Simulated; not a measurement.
Planning a run of the program on SiC (honeycomb monolayer). The input:

```yaml
crystal:
  lattice:
    - [3.0965798456, 0.0, 0.0]
    - [-1.5482899228, 2.6817168112, 0.0]
    - [0.0, 0.0, 23.2]
  atoms:
    - { symbol: Si, position: [0.3333333333, 0.6666666667, 0.4999996192] }
    - { symbol: C, position: [0.6666666667, 0.3333333333, 0.5000003808] }
  periodic: [true, true, false]
kpoints:
  mp_grid: { grid: [12, 12, 1] }
hamiltonian:
  xc: pbe
scf:
  occupations: { method: fixed }
gw:
  n_empty_bands: 234
  ecut_chi: 66.0
  qp_bands: [v2, c2]
  qp_kpoints: band_edges
  screening: { model: contour_deformation }
```

```sh
dft run input.yaml --threads 3 --pin off --max-ram 64512MiB --backend cuda --events-out ev --progress --plain --runs-dir out --devices 1 --max-vram 24GiB  # rebuilt from the run's record
```

Q: How long will it take on 1 × NVIDIA H100 80GB HBM3 (shared by 3 runs) with 3 threads of AMD EPYC 7R13 (Zen 3), shared host, and how much memory?

It took 29 s; on shared hardware allow 15 s to 58 s. Peak host memory was 1.6 GiB. The sizes that set the cost: 3737 plane waves a state, 19 irreducible k points, 238 bands summed, 223 plane waves in the screening and 6 SCF cycles.

The screening grows as filled bands × empty bands × pairs of k points, times the square of the screening basis for the matrix.

[Paths, hosts, dates, memory and timing lines, banners, echoed tables and standing remarks are left out of the program output.]

[Logs are printed without paths, hosts, clocks, repeated set-up lines and the standing remarks that a program may print on its own settings, such as how far it seeks lower states.]

[Runs of the session that timed out or met a known fault of the program may be left out.]

[Cells called generated may have been cut or substituted from an entry of the Crystallography Open Database or the Materials Project.]

[Hosts, paths, dates, database ids (printed as entryN), source tags and the programs' standing remarks are cut or masked in the printed files.]
